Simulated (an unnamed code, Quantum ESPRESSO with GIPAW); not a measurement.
# Shieldings and field gradients in TiH8N2F6

Wanted: NMR shieldings and quadrupolar couplings for each site of TiH8N2F6.

Calculated with Quantum ESPRESSO with GIPAW 8.0dev (patched build); DFT, PBEsol, plane-wave PAW (pslibrary 1.0.0 recipes), scalar-relativistic, GIPAW; a patched development version of the program.

## (1) The structure

Symmetry: C2/m, No. 12, monoclinic system. The conventional cell has a = 9.932 Å, b = 5.740 Å, c = 4.760 Å, α = 90.00°, β = 90.44°, γ = 90.00°. Nearest to Ti lie 6 F at 1.88 Å. Nearest to F lie 1 Ti at 1.88 Å. N has 4 H at 1.03 to 1.04 Å nearest. H has 1 N at 1.03 Å nearest. Nearest to H lie 1 N at 1.03 Å. Farther neighbours and most contacts between anions are not listed.

The cell is a computed entry of the Materials Project; it need not be the form that is stable at ambient conditions.

This structure had its atoms relaxed beforehand (DFT, PBEsol, plane-wave PAW (pslibrary 1.0.0 recipes), Quantum ESPRESSO with GIPAW), starting from the database entry, since shieldings follow bond lengths closely.

## (2) Self-consistent run

The shielding is a linear response of the occupied states, which this run provides. It is converged far beyond what an energy needs, since the response uses the wavefunctions themselves. No empty states are asked for: the response is solved without them. The mesh has a spacing of 0.34 Å⁻¹ at most. The PAW files were made with ld1.x from the pslibrary 1.0.0 recipes, with GIPAW reconstruction switched on (the recipe of F slightly mended, as the packaged one fails to give a sound file).

The input, scf.in:

```
&control
  calculation = 'scf'
  prefix = 'x'
  outdir = './tmp/'
  pseudo_dir = './'
/
&system
  ibrav = 0
  nat = 17
  ntyp = 4
  ecutwfc = 60
  ecutrho = 580
  nbnd = 36
/
&electrons
  conv_thr = 1.0d-10
  mixing_beta = 0.7
  electron_maxstep = 100
/
ATOMIC_SPECIES
  Ti 47.867 Ti.pbesol-spn-kjpaw_psl.1.0.0-gipaw.UPF
  F 18.998 F.pbesol-n-kjpaw_psl.1.0.0-gipaw.UPF
  N 14.007 N.pbesol-n-kjpaw_psl.1.0.0-gipaw.UPF
  H 1.008 H.pbesol-kjpaw_psl.1.0.0-gipaw.UPF
CELL_PARAMETERS angstrom
  4.96582530 -2.86993394 0.00000000
  4.96582530 2.86993394 0.00000000
  -0.03644582 0.00000000 4.75938562
ATOMIC_POSITIONS crystal
  Ti 0.00000000 0.00000000 0.00000000
  F 0.15669735 0.68807524 0.22298395
  F 0.15670966 0.15670966 0.22425262
  F 0.68807524 0.15669735 0.22298395
  F 0.84330265 0.31192476 0.77701605
  F 0.84329034 0.84329034 0.77574738
  F 0.31192476 0.84330265 0.77701605
  N 0.33216716 0.33216716 0.76257454
  N 0.66783284 0.66783284 0.23742546
  H 0.57015188 0.57015188 0.30932634
  H 0.86620103 0.57051124 0.30215365
  H 0.57051124 0.86620103 0.30215365
  H 0.42984812 0.42984812 0.69067366
  H 0.13379897 0.42948875 0.69784635
  H 0.42948875 0.13379897 0.69784635
  H 0.33542364 0.33542364 0.98061577
  H 0.66457636 0.66457636 0.01938423
K_POINTS automatic
  4 4 4 0 0 0
```

The run is started by

```sh
$ mpirun -np 4 pw.x -nk 4 -in scf.in > scf.out
```

The log of the run:

```text
[...]
as large as its charge; the limit is 4.5
     Functions over the limit replaced by smooth ones with the moment of the charge, as mend_augmentation asks: 2
     This moves results (see INPUT_PW). Waves and levels in the save fit builds from 8.0dev_s219 on
     using ibrav=0 with symmetry is DISCOURAGED, use correct ibrav instead

     bravais-lattice index     =            0
     lattice parameter (alat)  =      10.8385  a.u.
     unit-cell volume          =     915.4631 (a.u.)^3
     number of atoms/cell      =           17
     number of atomic types    =            4
     number of electrons       =        72.00
     number of Kohn-Sham states=           36
     kinetic-energy cutoff     =      60.0000  Ry
     charge density cutoff     =     580.0000  Ry
     scf convergence threshold =      1.0E-10
     mixing beta               =       0.7000
     number of iterations used =            8  plain     mixing
     Exchange-correlation= SLA-PW-PSX-PSC
                           (   1   4  10   8   0   0   0)
[...]
Ti               12.00    47.86700     Ti( 1.00)
     F                 7.00    18.99800     F ( 1.00)
     N                 5.00    14.00700     N ( 1.00)
     H                 1.00     1.00800     H ( 1.00)

      4 Sym. Ops., with inversion, found
[...]
number of k points=    24
[...]
Dense  grid:   215923 G-vectors     FFT dimensions: (  90,  90,  72)

     Smooth grid:    57499 G-vectors     FFT dimensions: (  54,  54,  45)

     Check: negative core charge=   -0.000002

     Initial potential from superposition of free atoms

     starting charge      71.9985, renormalised to      72.0000
     Starting wfcs are   50 randomized atomic wfcs

     Self-consistent Calculation

     iteration #  1     ecut=    60.00 Ry     beta= 0.70
     Davidson diagonalization with overlap
     ethr =  1.00E-02,  avg # of iterations =  2.0

     total energy              =    -599.37828328 Ry
     estimated scf accuracy    <       2.10722766 Ry

     iteration #  2     ecut=    60.00 Ry     beta= 0.70
     Davidson diagonalization with overlap
     ethr =  2.93E-03,  avg # of iterations =  6.0

     total energy              =    -597.29077670 Ry
     estimated scf accuracy    <      15.43682494 Ry

     iteration #  3     ecut=    60.00 Ry     beta= 0.70
     Davidson diagonalization with overlap
     ethr =  2.93E-03,  avg # of iterations =  5.0

     total energy              =    -600.33673865 Ry
     estimated scf accuracy    <       0.85827681 Ry

[...]
total energy              =    -600.34386207 Ry
[...]
iteration # 15     ecut=    60.00 Ry     beta= 0.70
     Davidson diagonalization with overlap
     ethr =  1.21E-12,  avg # of iterations =  2.6

     total energy              =    -600.34386207 Ry
     estimated scf accuracy    <          1.9E-10 Ry

     iteration # 16     ecut=    60.00 Ry     beta= 0.70
     Davidson diagonalization with overlap
     ethr =  2.69E-13,  avg # of iterations =  5.0

     End of self-consistent calculation
     [one-electron energies left out]

!    total energy              =    -600.34386207 Ry
     total all-electron energy =     -3129.497594 Ry
     estimated scf accuracy    <          1.6E-11 Ry

     The total energy is the sum of the following terms:
     one-electron contribution =    -269.69638029 Ry
     hartree contribution      =     168.76302081 Ry
     xc contribution           =     -91.91424845 Ry
     ewald contribution        =    -264.34916729 Ry
     one-center paw contrib.   =    -143.14708684 Ry

     convergence has been achieved in  16 iterations
[...]
JOB DONE.
```

Run time: 83 s. Hardware: 4 MPI ranks of Arm Neoverse V1, shared host; peak memory 1.4 GiB; 5.5 min of CPU time.

It converged in 16 cycles to an estimated accuracy of 2e-11 Ry, on 24 irreducible k-points.

## (3) GIPAW: job nmr

The job finds the current that a weak uniform field induces (applied as a long wave, q_gipaw) and the field that this current makes at each nucleus. On atoms with p or d valence electrons much of the paramagnetic part arises close to the nucleus, where the PAW partial waves rebuild the true states. pawproj makes the reconstruction use the PAW data sets' own projectors.

The input, nmr.in:

```
&inputgipaw
  job = 'nmr'
  prefix = 'x'
  tmp_dir = './tmp/'
  restart_mode = 'from_scratch'
  verbosity = 'low'
  q_gipaw = 0.01
  spline_ps = .true.
  conv_threshold = 1.0d-11
  use_nmr_macroscopic_shape = .false.
  pawproj(1) = .true.
  pawproj(2) = .true.
  pawproj(3) = .true.
  pawproj(4) = .true.
/
```

The run is started by

```sh
$ mpirun -np 4 gipaw.x -in nmr.in > nmr.out
```

The log of the run:

```text
[banner, memory and clock lines left out]
[a note of our patched build left out]

     Parallelizing q-star over 1 images

     IMPORTANT: XC functional enforced from input :
     Exchange-correlation= PBESOL
                           (   1   4  10   8   0   0   0)
     Any further DFT definition will be discarded
     Please, verify this is what you really want

     In N.pbesol-n-kjpaw_psl.1.0.0-gipaw.UPF the largest augmentation function (projectors 1 and 4, L = 1) is 9.4 times
     as large as its charge; the limit is 4.5
     Functions over the limit replaced by smooth ones with the moment of the charge, as in the saved run: 2

     Check: negative core charge=   -0.000002
[...]
projs nearly linearly dependent: l=0  n1,n2= 1, 2  s=  0.99970544
[...]
alpha_pv=    109.7939 eV

     spline_ps is .false., expect some extrapolation errors

     q-space interpolation up to    72.00 Rydberg

     GIPAW job: nmr
     NMR macroscopic correction: no
[...]
Computing the magnetic susceptibility     isolve=0    ethr=  0.1000E-10
     Starting from scratch
     k-point #    1 of    24      pool #  1    cpu time:       1.9
[...]
End of magnetic susceptibility calculation

     f-sum rule (1st term):
           -62.7703         -0.0000          0.0010
            -0.0000        -62.7711          0.0000
             0.0010          0.0000        -62.7705

     f-sum rule (2nd term):
            -3.2545          0.0000         -0.0010
             0.0000         -3.2537          0.0000
            -0.0010         -0.0000         -3.2546

     f-sum rule (should be   -66.0119):
           -66.0249         -0.0000         -0.0000
            -0.0000        -66.0248          0.0000
            -0.0000          0.0000        -66.0251

[... susceptibilities left out ...]
     Contributions to the NMR chemical shifts: -------------------------------

     Macroscopic shape contribution in ppm:                    0.00
             0.0000          0.0000          0.0000
             0.0000          0.0000          0.0000
             0.0000          0.0000          0.0000

     Core contribution in ppm:

     Atom  1  Ti  pos: (  0.000000  0.000000  0.000000)  core sigma:        1408.31
     Atom  2  F   pos: (  0.729992  0.265891  0.185035)  core sigma:         305.83
     Atom  3  F   pos: (  0.269935  0.000000  0.186088)  core sigma:         305.83
     Atom  4  F   pos: (  0.729992 -0.265891  0.185035)  core sigma:         305.83
     Atom  5  F   pos: (  0.995265 -0.265891  0.644777)  core sigma:         305.83
     Atom  6  F   pos: (  1.455321 -0.000000  0.643725)  core sigma:         305.83
     Atom  7  F   pos: (  0.995265  0.265891  0.644777)  core sigma:         305.83
     Atom  8  N   pos: (  0.570338  0.000000  0.632794)  core sigma:         235.22
     Atom  9  N   pos: (  1.154918  0.000000  0.197019)  core sigma:         235.22
     Atom 10  H   pos: (  0.985316 -0.000000  0.256683)  core sigma:           0.00
     Atom 11  H   pos: (  1.241993 -0.147958  0.250731)  core sigma:           0.00
     Atom 12  H   pos: (  1.241993  0.147958  0.250731)  core sigma:           0.00
     Atom 13  H   pos: (  0.739941  0.000000  0.573129)  core sigma:           0.00
     Atom 14  H   pos: (  0.483263  0.147958  0.579081)  core sigma:           0.00
     Atom 15  H   pos: (  0.483263 -0.147958  0.579081)  core sigma:           0.00
     Atom 16  H   pos: (  0.574592 -0.000000  0.813727)  core sigma:           0.00
     Atom 17  H   pos: (  1.150664  0.000000  0.016085)  core sigma:           0.00

     Bare contribution in ppm:

     Atom  1  Ti  pos: (  0.000000  0.000000  0.000000)  bare sigma:        -179.87
[...]
Atom  2  F   pos: (  0.729992  0.265891  0.185035)  bare sigma:          33.45
[...]
Atom  3  F   pos: (  0.269935  0.000000  0.186088)  bare sigma:          33.15
[...]
Atom  4  F   pos: (  0.729992 -0.265891  0.185035)  bare sigma:          33.45
[...]
Atom  5  F   pos: (  0.995265 -0.265891  0.644777)  bare sigma:          33.45
[...]
Atom  6  F   pos: (  1.455321 -0.000000  0.643725)  bare sigma:          33.15
[...]
Atom  7  F   pos: (  0.995265  0.265891  0.644777)  bare sigma:          33.45
[...]
Atom  8  N   pos: (  0.570338  0.000000  0.632794)  bare sigma:          36.45
[...]
Atom  9  N   pos: (  1.154918  0.000000  0.197019)  bare sigma:          36.45
[...]
Atom 10  H   pos: (  0.985316 -0.000000  0.256683)  bare sigma:          17.20
[...]
Atom 11  H   pos: (  1.241993 -0.147958  0.250731)  bare sigma:          17.08
[...]
Atom 12  H   pos: (  1.241993  0.147958  0.250731)  bare sigma:          17.08
[...]
Atom 13  H   pos: (  0.739941  0.000000  0.573129)  bare sigma:          17.20
[...]
Atom 14  H   pos: (  0.483263  0.147958  0.579081)  bare sigma:          17.08
[...]
Atom 15  H   pos: (  0.483263 -0.147958  0.579081)  bare sigma:          17.08
[...]
Atom 10  H   pos: (  0.985316 -0.000000  0.256683)  para_oo sigma:           0.00
[...]
Atom 11  H   pos: (  1.241993 -0.147958  0.250731)  para_oo sigma:           0.00
[...]
Atom 12  H   pos: (  1.241993  0.147958  0.250731)  para_oo sigma:           0.00
[...]
Atom 13  H   pos: (  0.739941  0.000000  0.573129)  para_oo sigma:           0.00
[...]
Atom 14  H   pos: (  0.483263  0.147958  0.579081)  para_oo sigma:           0.00
[...]
Atom 15  H   pos: (  0.483263 -0.147958  0.579081)  para_oo sigma:           0.00
[...]
Atom 16  H   pos: (  0.574592 -0.000000  0.813727)  para_oo sigma:           0.00
[...]
Atom 17  H   pos: (  1.150664  0.000000  0.016085)  para_oo sigma:           0.00
[...]
Paramagnetic US L_R Q_R contribution in ppm:

     Atom  1  Ti  pos: (  0.000000  0.000000  0.000000)  para_lq sigma:        -799.15
[...]
Atom  2  F   pos: (  0.729992  0.265891  0.185035)  para_lq sigma:        -347.24
[...]
Atom  3  F   pos: (  0.269935  0.000000  0.186088)  para_lq sigma:        -347.41
[...]
Atom  4  F   pos: (  0.729992 -0.265891  0.185035)  para_lq sigma:        -347.24
[...]
Atom  5  F   pos: (  0.995265 -0.265891  0.644777)  para_lq sigma:        -347.24
[...]
Atom  6  F   pos: (  1.455321 -0.000000  0.643725)  para_lq sigma:        -347.41
[...]
Atom  7  F   pos: (  0.995265  0.265891  0.644777)  para_lq sigma:        -347.24
[...]
Atom  8  N   pos: (  0.570338  0.000000  0.632794)  para_lq sigma:         -47.17
[...]
Atom  9  N   pos: (  1.154918  0.000000  0.197019)  para_lq sigma:         -47.17
[...]
Atom 10  H   pos: (  0.985316 -0.000000  0.256683)  para_lq sigma:           0.00
[...]
Atom 11  H   pos: (  1.241993 -0.147958  0.250731)  para_lq sigma:           0.00
[...]
Atom 12  H   pos: (  1.241993  0.147958  0.250731)  para_lq sigma:           0.00
[...]
Atom 13  H   pos: (  0.739941  0.000000  0.573129)  para_lq sigma:           0.00
[...]
Atom 14  H   pos: (  0.483263  0.147958  0.579081)  para_lq sigma:           0.00
[...]
Atom 15  H   pos: (  0.483263 -0.147958  0.579081)  para_lq sigma:           0.00
[...]
Atom 16  H   pos: (  0.574592 -0.000000  0.813727)  para_lq sigma:           0.00
[...]
Atom 17  H   pos: (  1.150664  0.000000  0.016085)  para_lq sigma:           0.00
[...]
Total NMR chemical shifts in ppm: ---------------------------------------
     (adopting the Simpson convention for anisotropy and asymmetry)-----------

     Atom  1  Ti  pos: (  0.000000  0.000000  0.000000)  Total sigma:         -61.25
           -55.3052         -0.0000          1.0327
            -0.0000        -57.1744         -0.0000
             1.5448         -0.0000        -71.2816

     Ti      1    anisotropy:    -15.20    eta:    0.1947
[...]
Atom  2  F   pos: (  0.729992  0.265891  0.185035)  Total sigma:          -7.31
           -75.1502        117.4007        -90.3616
           117.5635         60.8907       -154.4454
           -96.9215       -165.6468         -7.6556

     F       2    anisotropy:    398.01    eta:    0.0231
[...]
Atom  3  F   pos: (  0.269935  0.000000  0.186088)  Total sigma:          -8.90
           126.8576          0.0000        181.8934
             0.0000       -145.8288          0.0000
           194.1848          0.0000         -7.7424

     F       3    anisotropy:    402.27    eta:    0.0211
[...]
Atom  4  F   pos: (  0.729992 -0.265891  0.185035)  Total sigma:          -7.31
[... its tensor is left out ...]
     Atom  5  F   pos: (  0.995265 -0.265891  0.644777)  Total sigma:          -7.31
[... its tensor is left out ...]
     Atom  6  F   pos: (  1.455321 -0.000000  0.643725)  Total sigma:          -8.90
[... its tensor is left out ...]
     Atom  7  F   pos: (  0.995265  0.265891  0.644777)  Total sigma:          -7.31
[... its tensor is left out ...]
     Atom  8  N   pos: (  0.570338  0.000000  0.632794)  Total sigma:         191.31
           192.7258         -0.0000          0.1071
             0.0000        193.1155          0.0000
             0.1861         -0.0000        188.0972

     N       8    anisotropy:     -4.83    eta:    0.1196
[...]
Atom  9  N   pos: (  1.154918  0.000000  0.197019)  Total sigma:         191.31
[... its tensor is left out ...]
     Atom 10  H   pos: (  0.985316 -0.000000  0.256683)  Total sigma:          18.21
            26.8020          0.0000         -3.8002
             0.0000         13.3003         -0.0000
            -3.5673         -0.0000         14.5302

     H      10    anisotropy:     14.42    eta:    0.0217
[...]
Atom 11  H   pos: (  1.241993 -0.147958  0.250731)  Total sigma:          18.09
            16.8045         -6.0921          1.7418
            -6.1110         23.4581         -2.9439
             1.6290         -2.7445         14.0109

     H      11    anisotropy:     14.67    eta:    0.0042
[...]
Atom 12  H   pos: (  1.241993  0.147958  0.250731)  Total sigma:          18.09
[... its tensor is left out ...]
     Atom 13  H   pos: (  0.739941  0.000000  0.573129)  Total sigma:          18.21
[... its tensor is left out ...]
     Atom 14  H   pos: (  0.483263  0.147958  0.579081)  Total sigma:          18.09
[... its tensor is left out ...]
     Atom 15  H   pos: (  0.483263 -0.147958  0.579081)  Total sigma:          18.09
[... its tensor is left out ...]
     Atom 16  H   pos: (  0.574592 -0.000000  0.813727)  Total sigma:          16.72
            11.7948          0.0000          0.4690
             0.0000         11.9304          0.0000
             0.4327         -0.0000         26.4364

     H      16    anisotropy:     14.59    eta:    0.0154
[...]
Atom 17  H   pos: (  1.150664  0.000000  0.016085)  Total sigma:          16.72
[... its tensor is left out ...]
```

It took 21 min on 4 MPI ranks; peak memory 0.96 GiB.

The f-sum rule is met to 0.013 of 66.0 (0.02 %). Converged shieldings require that this miss be small, but a small miss does not prove them. This build smooths some augmentation functions of the files as it reads them, which, it says, moves results; by how much was not measured here.

From the symmetric part of each tensor, with principal values σ11 ≤ σ22 ≤ σ33: σ_iso is their mean, the span is σ33 − σ11 and the skew 3(σ_iso − σ22)/span. (gipaw.x prints an anisotropy in another convention.)

| site | atom no. | atoms in cell | σ_iso (ppm) | span (ppm) | skew |
| --- | --- | --- | --- | --- | --- |
| Ti | 1 | 1 | -61 | 16 | -0.76 |
| F(1) | 2 | 4 | -7.3 | 401.1 | 0.97 |
| F(2) | 3 | 2 | -8.9 | 405.1 | 0.97 |
| N | 8 | 2 | 191.3 | 5.0 | -0.85 |
| H(1) | 10 | 2 | 18.21 | 14.52 | 0.97 |
| H(2) | 11 | 4 | 18.09 | 14.69 | 0.99 |
| H(3) | 16 | 2 | 16.72 | 14.67 | 0.98 |

The macroscopic shape term is switched off. For a spherical sample the valence susceptibility of this run would add about 6 ppm to every site, a rough estimate, since the susceptibility converges slowly and lacks part of the PAW terms. Differences within the crystal don't depend on it, but shieldings of different compounds can't be compared to better than a few ppm without it.

In this run the largest span is that of F(2) (site symmetry m), with principal values -145.8, -140.2 and 259.3 ppm. On F(1) the most shielded direction lies along its short bond to Ti: a field along the bond can't mix the bonding orbital with those across it, so the paramagnetic term is smallest there. On F(2) the most shielded direction lies along its short bond to Ti: a field along the bond can't mix the bonding orbital with those across it, so the paramagnetic term is smallest there.

(Part 1 of 2 ends here.)

[Banner, clock, file and message-heading lines were taken out of the pw.x and gipaw.x logs.]

[Logs are printed without paths, hosts, clocks, repeated set-up lines and the standing remarks that a program may print on its own settings, such as how far it seeks lower states.]

[Hosts, paths, dates, database ids (printed as entryN), source tags and the programs' standing remarks are cut or masked in the printed files.]

[Where no reference line passes its bar on scatter, no shift is given, so a measured shift of this compound may stand uncompared.]
